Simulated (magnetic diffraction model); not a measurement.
# Solving a magnetic structure from powder neutron data: Rb₂MnTlBr₆

Space group Fm-3m (no. 225), a = 11.3800 Å.

```
site  atom    x    y       z
  4b    Tl  1/2    0       0
  8c    Rb  1/4  3/4     3/4
 24e    Br    0    0  0.7649
  4a    Mn    0    0       0
```

This is a made-up structure (elements placed in a structure type, unrelaxed), so the numbers test the method and describe no known phase.

Only Mn is taken to order (form factors of Mn3+); orders and moment sizes are assumed, and not adapted to the symmetry. Radiation: neutrons of λ = 2.567 Å, 3° to 90°; isotropic B of 0.42 Å² (Tl), 0.61 Å² (Rb), 0.77 Å² (Br) and 0.81 Å² (Mn). Simulated constant-wavelength pattern: nuclear and magnetic terms add, the magnetic one as |2.695 fm × Σ f S⊥ exp(2πi Q·r) exp(−B s²)|², summed over all Q at one angle with the factor 1/(sin²θ cos θ). For a modulated order the moment at position r is S exp(−2πi k·r) + c.c., with S = m/2 for a sine wave of amplitude m and S = m(u + iv)/2 for moments turning in a plane, u and v being orthogonal unit vectors in it; the phase factor of the sum at Q = H + k is then exp(2πi H·r). Free-ion form factors, Sears's scattering lengths of 1992, no absorption; a label names one of the reflections at its angle. The strongest nuclear line in the range is 100, and lines under 0.2 are left out.

Above the ordering temperature:

```
2θ (°)    index      I
 22.53  (1 1 1)   12.1
 26.07  (2 0 0)    2.0
 37.21  (2 2 0)    3.5
 43.93  (3 1 1)   25.6
 46.00  (2 2 2)  100.0
 53.63  (4 0 0)   83.2
 58.89  (3 3 1)   28.9
 60.58  (4 2 0)    1.1
 67.08  (4 2 2)    1.9
 71.75  (5 1 1)   12.4
 79.29  (4 4 0)   89.5
 83.71  (5 3 1)    8.1
 85.17  (6 0 0)    0.9
```

Below it (cell unchanged):

| 2θ (°) | I |
| --- | --- |
| 3.23 | 51.4 |
| 20.80 | 2.8 |
| 22.53 | 12.1 |
| 22.77 | 0.9 |
| 24.58 | 2.3 |
| 26.07 | 2.0 |
| 26.28 | 1.4 |
| 29.40 | 0.5 |
| 34.88 | 1.0 |
| 37.21 | 3.5 |
| 37.36 | 0.6 |
| 39.70 | 0.8 |
| 40.82 | 0.9 |
| 43.01 | 0.9 |
| 43.93 | 25.6 |
| 44.06 | 0.5 |
| 45.10 | 0.9 |
| 46.00 | 100.0 |
| 47.12 | 0.6 |
| 48.11 | 0.5 |
| 53.63 | 83.2 |
| 53.75 | 0.2 |
| 56.41 | 0.6 |
| 57.28 | 0.5 |
| 58.15 | 0.2 |
| 58.89 | 28.9 |
| 59.00 | 0.2 |
| 60.58 | 1.1 |
| 60.69 | 0.3 |
| 61.52 | 0.5 |
| 63.98 | 0.5 |
| 65.59 | 0.3 |
| 67.08 | 1.9 |
| 67.97 | 0.2 |
| 68.75 | 0.3 |
| 71.08 | 0.2 |
(The table stops after 36 lines; 8 more lie at higher angle.)

**Question.** Check that the new lines index with k = (0 0 1/4), then choose among these models:
A. moments turning in the plane of [010] and [001], 3.87 μB on Mn
B. a sine wave with moments along [010] (amplitudes given), 3.87 μB on Mn
C. moments turning in the plane of [100] and [010], 3.87 μB on Mn
D. a sine wave with moments along [100] (amplitudes given), 3.87 μB on Mn

The new lines index as (0 0 1/4) at 3.23°, (1 1 3/4) at 20.80°, (0 0 7/4) at 22.77° and (1 1 5/4) at 24.58°, that is as H ± k with k = (0 0 1/4), one of 3 inequivalent arms of its star (k and −k counted as one), which a powder can't tell apart. Satellites come in pairs about each point of the reciprocal lattice.

Magnetic intensity, observed (below minus above) and for each model:

| 2θ (°) | index | observed | A | B | C | D |
| --- | --- | --- | --- | --- | --- | --- |
| 3.23 | (0 0 1/4) | 51.4 | 51.4 | 51.4 | 102.7 | 51.4 |
| 20.80 | (1 1 3/4) | 2.8 | 6.4 | 2.8 | 5.6 | 2.8 |
| 24.58 | (1 1 5/4) | 2.3 | 4.1 | 2.3 | 4.6 | 2.3 |
| 26.28 | (2 0 1/4) | 1.4 | 4.1 | 1.4 | 2.8 | 1.4 |
| 34.88 | (2 0 7/4) | 1.0 | 1.9 | 1.0 | 2.1 | 1.0 |
| 37.36 | (2 2 1/4) | 0.6 | 1.9 | 0.6 | 1.2 | 0.6 |
| 43.01 | (3 1 3/4) | 0.9 | 2.6 | 0.9 | 1.8 | 0.9 |
| 45.10 | (3 1 5/4) | 0.9 | 2.2 | 0.9 | 1.8 | 0.9 |

Models B and D match alike on every line, so these data can't choose among them (such ties are often domains of one structure).

The structure used: k = (0 0 1/4), a sine wave with moments along [100] (amplitudes given), 3.87 μB on Mn.

[Logs are printed without paths, hosts, clocks, repeated set-up lines and the standing remarks that a program may print on its own settings, such as how far it seeks lower states.]
